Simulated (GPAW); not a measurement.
# 1T-TaSe2 monolayer: work function by functional and basis, part 2 of 2

Wanted: work functions and dipole of 1T-TaSe2 monolayer, with the cost of each level.

GPAW 26.7.0; GPAW, PAW setups; layer in a repeated cell with vacuum, relaxation of atoms and in-plane cell (the session's first sound run).

So far, upper work function (eV): step 3 (the slab's potential, PBE, GPAW) 4.74; step 4 (GPAW, PAW setups) 4.95.

### 5. Self-consistent run: xc = "vdW-DF2"

Level of this step: GPAW, PAW setups; slab in vacuum (GPAW).

The same geometry under vdW-DF2, to see how far the functional moves the levels against the vacuum (the van der Waals functionals take revPBE setups).

Contents of run.py:

```python
import json
import numpy as np
from ase import Atoms
from gpaw import GPAW, PW

slab = Atoms(
    ['Se', 'Ta', 'Se'],
    positions=[
        [1.75202, 1.01153, 8.00000],
        [0.00000, -0.00000, 9.65242],
        [-0.00000, 2.02306, 11.30485]],
    cell=[[3.50404, -0.0, 0.0], [-1.75202, 3.03459, 0.0], [0.0, 0.0, 19.3049]],
    pbc=[True, True, False])

slab.calc = GPAW(mode=PW(400), xc='vdW-DF2', kpts={'size': (9, 9, 1), 'gamma': True},
                 occupations={'name': 'fermi-dirac', 'width': 0.05}, nbands='160%',
                 convergence={'density': 1e-05}, maxiter=200,
                 poissonsolver={'dipolelayer': 'xy'},
                 symmetry={'tolerance': 1e-3}, txt='slab.txt')
result = {}
energy = slab.get_potential_energy()
fermi = slab.calc.get_fermi_level()
v = slab.calc.get_electrostatic_potential().mean((0, 1)) - fermi
n = slab.calc.get_pseudo_density().mean((0, 1))
L = slab.cell[2, 2]
z = np.arange(len(v)) * L / len(v)
low, high = slab.positions[:, 2].min(), slab.positions[:, 2].max()
below, above = np.interp([low - 5.8, high + 5.8], z, v)
slopes = [np.interp(x, z, np.gradient(v, z)) for x in (low - 5.8, high + 5.8)]
eps = np.array([[slab.calc.get_eigenvalues(k, s) for k in range(len(slab.calc.get_ibz_k_points()))]
                for s in range(slab.calc.get_number_of_spins())]) - fermi
top, bottom = eps[eps < 0].max(), eps[eps > 0].min()
dipole = slab.get_dipole_moment()[2]
print(f'energy {energy:.4f} eV, Fermi level {fermi:.4f} eV, dipole {dipole:.5f} e A')
print(f'potential 5.8 A off the faces, from the Fermi level: lower {below:.4f} eV, upper {above:.4f} eV')
print(f'slope of the potential there: lower {slopes[0]:.5f}, upper {slopes[1]:.5f} eV/A')
print(f'nearest levels on the mesh: {top:.4f} and {bottom:.4f} eV')
print('magnetic moment', round(slab.get_magnetic_moment(), 3))
result.update(energy=energy, fermi=fermi, dipole=dipole, below=below, above=above, slopes=slopes, edges=[top, bottom],
              z=z.tolist(), v=v.tolist(), n=n.tolist(), positions=slab.positions.tolist(),
              forces=slab.get_forces(apply_constraint=False).tolist(), moments=slab.get_magnetic_moments().tolist())
json.dump(result, open('result.json', 'w'))
```

The run is started by

```sh
> OMP_NUM_THREADS=1 OPENBLAS_NUM_THREADS=1 python run.py
```

Log:

```text
energy -298.0232 eV, Fermi level -0.8680 eV, dipole -0.00046 e A
potential 5.8 A off the faces, from the Fermi level: lower 5.0558 eV, upper 5.0657 eV
slope of the potential there: lower -0.00018, upper 0.00018 eV/A
nearest levels on the mesh: -0.1229 and 0.0266 eV
magnetic moment 0.0
```

Elapsed: 25 s, on 1 thread of INTEL XEON PLATINUM 8581C at 2.10GHz (Emerald Rapids), shared host; peak memory 0.34 GiB.

Numbers from this step:

```yaml
dipole_along_the_normal: -4.57e-4 e·Å
levels_nearest_the_fermi_level_on_the_mesh: -0.1229, 0.02662 eV from the Fermi level
upper_work_function: 5.066 eV
lower_work_function: 5.056 eV
```

The electrostatic potential energy of an electron (without an applied field's), less the Fermi level, planar mean by z:

z (Å), electrostatic potential energy of an electron (without an applied field's), less the Fermi level, planar mean (eV) and a bar from the least value:
```
      0.0        5.1 ##############################
      0.5        5.1 ##############################
      1.0        5.1 ##############################
      1.5        5.1 ##############################
      2.0        5.1 ##############################
      2.5        5.1 ##############################
      3.0        5.1 ##############################
      3.5        5.1 ##############################
      4.0        5.1 ##############################
      4.5        5.1 ##############################
      5.0        5.0 ##############################
      5.5        5.0 ##############################
      6.0        4.9 ##############################
      6.5        4.4 #############################
      7.0        2.5 ###########################
      7.5       -5.2 #################
      8.0      -17.9 #
      8.5       -8.0 #############
      9.0       -7.9 #############
      9.5      -18.3 
     10.0      -14.5 #####
     10.5       -5.9 ################
     11.0      -12.6 #######
     11.5      -14.6 #####
     12.0       -1.0 ######################
     12.5        3.6 ############################
     13.0        4.7 ##############################
     13.5        5.0 ##############################
     14.0        5.0 ##############################
     14.5        5.1 ##############################
     15.0        5.1 ##############################
     15.5        5.1 ##############################
     16.0        5.1 ##############################
     16.5        5.1 ##############################
     17.0        5.1 ##############################
     17.5        5.1 ##############################
     18.0        5.1 ##############################
     18.5        5.1 ##############################
     19.0        5.1 ##############################
```

The upper face's work function is 5.066 eV, against 4.738 eV in the first plane-wave PBE run at this geometry.

### 6. Self-consistent run: xc = "revPBE"

The same geometry under revPBE, to see how far the functional moves the levels against the vacuum.

Changes to run.py since step 5:

```diff
@@ -14,3 +14,3 @@
 
-slab.calc = GPAW(mode=PW(400), xc='vdW-DF2', kpts={'size': (9, 9, 1), 'gamma': True},
+slab.calc = GPAW(mode=PW(400), xc='revPBE', kpts={'size': (9, 9, 1), 'gamma': True},
                  occupations={'name': 'fermi-dirac', 'width': 0.05}, nbands='160%',
```

Log:

```text
energy -18.2650 eV, Fermi level -0.5844 eV, dipole -0.00046 e A
potential 5.8 A off the faces, from the Fermi level: lower 4.6259 eV, upper 4.6358 eV
slope of the potential there: lower -0.00001, upper 0.00001 eV/A
nearest levels on the mesh: -0.1071 and 0.0272 eV
magnetic moment 0.0
```

Elapsed: 16 s, on 1 thread; peak memory 0.19 GiB.

Numbers from this step:

- dipole along the normal: -4.56e-4 e·Å
- levels nearest the Fermi level on the mesh: -0.1071, 0.02718 eV from the Fermi level
- upper work function: 4.636 eV
- lower work function: 4.626 eV

Table of electrostatic potential energy of an electron (without an applied field's), less the Fermi level, planar mean by z:

```
z (Å)  electrostatic potential energy of an electron (without an applied field's), less the Fermi level, planar mean (eV)
  0.0                                                                                                                4.63
  0.5                                                                                                                4.63
  1.0                                                                                                                4.63
  1.5                                                                                                                4.63
  2.0                                                                                                                4.63
  2.5                                                                                                                4.63
  3.0                                                                                                                4.63
  3.5                                                                                                                4.63
  4.0                                                                                                                4.63
  4.5                                                                                                                4.62
  5.0                                                                                                                4.62
  5.5                                                                                                                4.60
  6.0                                                                                                                4.51
  6.5                                                                                                                4.11
  7.0                                                                                                                2.28
  7.5                                                                                                               -5.27
  8.0                                                                                                               -17.9
  8.5                                                                                                               -7.93
  9.0                                                                                                               -7.71
  9.5                                                                                                               -18.1
 10.0                                                                                                               -14.3
 10.5                                                                                                               -5.76
 11.0                                                                                                               -12.5
 11.5                                                                                                               -14.6
 12.0                                                                                                               -1.13
 12.5                                                                                                                3.34
 13.0                                                                                                                4.35
 13.5                                                                                                                4.57
 14.0                                                                                                                4.62
 14.5                                                                                                                4.63
 15.0                                                                                                                4.63
 15.5                                                                                                                4.64
 16.0                                                                                                                4.64
 16.5                                                                                                                4.64
 17.0                                                                                                                4.64
 17.5                                                                                                                4.64
 18.0                                                                                                                4.64
 18.5                                                                                                                4.64
 19.0                                                                                                                4.63
```

The upper face's work function is 4.636 eV, against 4.738 eV in the first plane-wave PBE run at this geometry.

### 7. Self-consistent run: xc = "RPBE"

The same geometry under RPBE, to see how far the functional moves the levels against the vacuum.

Changes to run.py since step 6:

```diff
@@ -14,3 +14,3 @@
 
-slab.calc = GPAW(mode=PW(400), xc='revPBE', kpts={'size': (9, 9, 1), 'gamma': True},
+slab.calc = GPAW(mode=PW(400), xc='RPBE', kpts={'size': (9, 9, 1), 'gamma': True},
                  occupations={'name': 'fermi-dirac', 'width': 0.05}, nbands='160%',
```

Log:

```text
energy -18.1073 eV, Fermi level -0.5756 eV, dipole -0.00046 e A
potential 5.8 A off the faces, from the Fermi level: lower 4.6260 eV, upper 4.6359 eV
slope of the potential there: lower -0.00001, upper 0.00001 eV/A
nearest levels on the mesh: -0.1113 and 0.0276 eV
magnetic moment 0.0
```

Wall time 17 s (1 thread); peak memory 0.19 GiB.

This step gave:

| Property | Result |
| --- | --- |
| levels nearest the Fermi level on the mesh | -0.1113, 0.02757 eV from the Fermi level |

The electrostatic potential energy of an electron (without an applied field's), less the Fermi level, planar mean by z:

```csv
z (Å),"electrostatic potential energy of an electron (without an applied field's), less the Fermi level, planar mean (eV)"
0,4.63
1,4.63
2,4.63
3,4.63
4,4.63
5,4.62
6,4.51
7,2.26
8,-17.9
9,-7.74
10,-14.3
11,-12.5
12,-1.15
13,4.34
14,4.62
15,4.63
16,4.64
17,4.64
18,4.64
19,4.63
```

The upper face's work function is 4.636 eV, against 4.738 eV in the first plane-wave PBE run at this geometry.

### 8. Self-consistent run: xc = "LDA"

The same geometry under LDA, to see how far the functional moves the levels against the vacuum.

Changes to run.py since step 7:

```diff
@@ -14,3 +14,3 @@
 
-slab.calc = GPAW(mode=PW(400), xc='RPBE', kpts={'size': (9, 9, 1), 'gamma': True},
+slab.calc = GPAW(mode=PW(400), xc='LDA', kpts={'size': (9, 9, 1), 'gamma': True},
                  occupations={'name': 'fermi-dirac', 'width': 0.05}, nbands='160%',
```

Log:

```text
energy -21.4105 eV, Fermi level -0.9740 eV, dipole -0.00045 e A
potential 5.8 A off the faces, from the Fermi level: lower 5.0083 eV, upper 5.0182 eV
slope of the potential there: lower -0.00001, upper 0.00001 eV/A
nearest levels on the mesh: -0.0464 and 0.0220 eV
magnetic moment 0.0
```

It took 16 s on 1 thread; peak memory 0.18 GiB.

This step gave:

```yaml
dipole_along_the_normal: -4.55e-4 e·Å
levels_nearest_the_fermi_level_on_the_mesh: -0.04644, 0.02204 eV from the Fermi level
upper_work_function: 5.018 eV
lower_work_function: 5.008 eV
```

The upper face's work function is 5.018 eV, against 4.738 eV in the first plane-wave PBE run at this geometry.

### 9. Real-space grid: mode = "fd"

A real-space grid is a second complete basis, so it checks the plane-wave result.

Changes to run.py since step 8:

```diff
@@ -3,3 +3,3 @@
 from ase import Atoms
-from gpaw import GPAW, PW
+from gpaw import GPAW
 
@@ -14,3 +14,3 @@
 
-slab.calc = GPAW(mode=PW(400), xc='LDA', kpts={'size': (9, 9, 1), 'gamma': True},
+slab.calc = GPAW(mode='fd', h=0.18, xc='PBE', kpts={'size': (9, 9, 1), 'gamma': True},
                  occupations={'name': 'fermi-dirac', 'width': 0.05}, nbands='160%',
```

Log:

```text
energy -19.1572 eV, Fermi level -4.7326 eV, dipole -0.00058 e A
potential 5.8 A off the faces, from the Fermi level: lower 4.7276 eV, upper 4.7376 eV
slope of the potential there: lower -0.00001, upper 0.00001 eV/A
nearest levels on the mesh: -0.0906 and 0.0259 eV
magnetic moment 0.0
```

Run time: 38 s. Hardware: 1 thread; peak memory 0.35 GiB.

Numbers from this step:

| Item | Value |
| --- | --- |
| dipole along the normal | -5.85e-4 e·Å |
| levels nearest the Fermi level on the mesh | -0.09058, 0.02590 eV from the Fermi level |
| upper work function | 4.738 eV |
| lower work function | 4.728 eV |

The upper face's work function is 4.738 eV, against 4.738 eV in the first plane-wave PBE run at this geometry.

### 10. Atomic orbitals: mode = "lcao"

Atom-centred orbitals end a few angstrom from the surface, which tests how much the density's tail matters.

Changes to run.py since step 9:

```diff
@@ -14,4 +14,4 @@
 
-slab.calc = GPAW(mode='fd', h=0.18, xc='PBE', kpts={'size': (9, 9, 1), 'gamma': True},
-                 occupations={'name': 'fermi-dirac', 'width': 0.05}, nbands='160%',
+slab.calc = GPAW(mode='lcao', basis='dzp', h=0.18, xc='PBE', kpts={'size': (9, 9, 1), 'gamma': True},
+                 occupations={'name': 'fermi-dirac', 'width': 0.05}, nbands='120%',
                  convergence={'density': 1e-05}, maxiter=200,
```

Log:

```text
energy -18.4439 eV, Fermi level -4.6681 eV, dipole -0.00059 e A
potential 5.8 A off the faces, from the Fermi level: lower 4.6632 eV, upper 4.6731 eV
slope of the potential there: lower 0.00000, upper 0.00000 eV/A
nearest levels on the mesh: -0.0260 and 0.0187 eV
magnetic moment 0.0
```

Run time: 45 s. Hardware: 1 thread; peak memory 0.25 GiB.

This step gave:

| Quantity | Value |
| --- | --- |
| levels nearest the Fermi level on the mesh | -0.02602, 0.01866 eV from the Fermi level |
| upper work function | 4.673 eV |
| lower work function | 4.663 eV |

The upper face's work function is 4.673 eV, against 4.738 eV in the first plane-wave PBE run at this geometry.

### 11. Cost and result by level

Times are for 1 thread of INTEL XEON PLATINUM 8581C at 2.10GHz (Emerald Rapids), shared host. The series side by side:

```csv
no.,run,upper work function (eV),lower work function (eV),time,memory (GiB)
1,pw,4.738,4.728,16 s,0.19
2,optPBE vdW,4.955,4.945,26 s,0.34
3,vdW DF2,5.066,5.056,25 s,0.34
4,revPBE,4.636,4.626,16 s,0.19
5,RPBE,4.636,4.626,17 s,0.19
6,LDA,5.018,5.008,16 s,0.18
7,fd,4.738,4.728,38 s,0.35
8,lcao,4.673,4.663,45 s,0.25
```

### 12. Side by side

Results and costs are gathered.

This step: comparison of work functions, dipole and cost (GPAW 26.7.0).

Ladder, by row:

```csv
step,code,"work function, upper (eV)","work function, lower (eV)",dipole (e Å),wall time (s),peak memory (GiB),threads
pw,GPAW,4.738,4.728,-4.56e-4,16.38,0.19,1
optPBE-vdW,GPAW,4.955,4.945,-4.56e-4,25.93,0.34,1
vdW-DF2,GPAW,5.066,5.056,-4.57e-4,24.74,0.34,1
revPBE,GPAW,4.636,4.626,-4.56e-4,16.43,0.19,1
RPBE,GPAW,4.636,4.626,-4.56e-4,16.81,0.19,1
LDA,GPAW,5.018,5.008,-4.55e-4,15.69,0.18,1
fd,GPAW,4.738,4.728,-5.85e-4,38.25,0.35,1
lcao,GPAW,4.673,4.663,-5.85e-4,45.4,0.25,1
```

### 13. A changed run

One more run, with changed settings.

This step: GPAW, PAW setups; slab in vacuum (GPAW 26.7.0).

Changes to run.py since step 10:

```diff
@@ -3,3 +3,3 @@
 from ase import Atoms
-from gpaw import GPAW
+from gpaw import GPAW, PW
 
@@ -14,5 +14,5 @@
 
-slab.calc = GPAW(mode='lcao', basis='dzp', h=0.18, xc='PBE', kpts={'size': (9, 9, 1), 'gamma': True},
-                 occupations={'name': 'fermi-dirac', 'width': 0.05}, nbands='120%',
-                 convergence={'density': 1e-05}, maxiter=200,
+slab.calc = GPAW(mode=PW(400), xc='pbe96', kpts={'size': (9, 9, 1), 'gamma': True},
+                 occupations={'name': 'fermi-dirac', 'width': 0.05}, nbands='160%',
+                 convergence={'density': 1e-05}, maxiter=100,
                  poissonsolver={'dipolelayer': 'xy'},
```

Log:

```text
NameError: Unknown functional: pbe96.
```

Elapsed: 0.62 s, on 1 thread; peak memory 0.1 GiB.

The input was rejected at the start.

The program's message: “NameError: Unknown functional: pbe96.”

The change that led to it: xc = "pbe96".

### 14. Outcome

```json
{
  "work function, upper and lower face": "4.738 and 4.728 eV",
  "dipole along the normal": "-4.6e-4 e Å"
}
```

With plane waves and PBE the work function is 4.74 eV on the upper face and 4.73 eV on the lower. Over the sound runs of the table the upper face's work function spans 4.636 (revPBE) to 5.066 eV (vdW-DF2). The small printed dipole stands for a step of 7.8 meV from the lower to the upper face, and the probes find 9.9 meV; values this small are near the numerical noise of both. The cell holds an odd number of electrons, so without spin polarisation it must come out metallic and without a moment, whatever its true state. The layer's cell and atoms come from the relaxation; spin-orbit coupling and temperature are left out.

[Logs are printed without paths, hosts, clocks, repeated set-up lines and the standing remarks that a program may print on its own settings, such as how far it seeks lower states.]

[Hosts, paths, dates, database ids (printed as entryN), source tags and the programs' standing remarks are cut or masked in the printed files.]
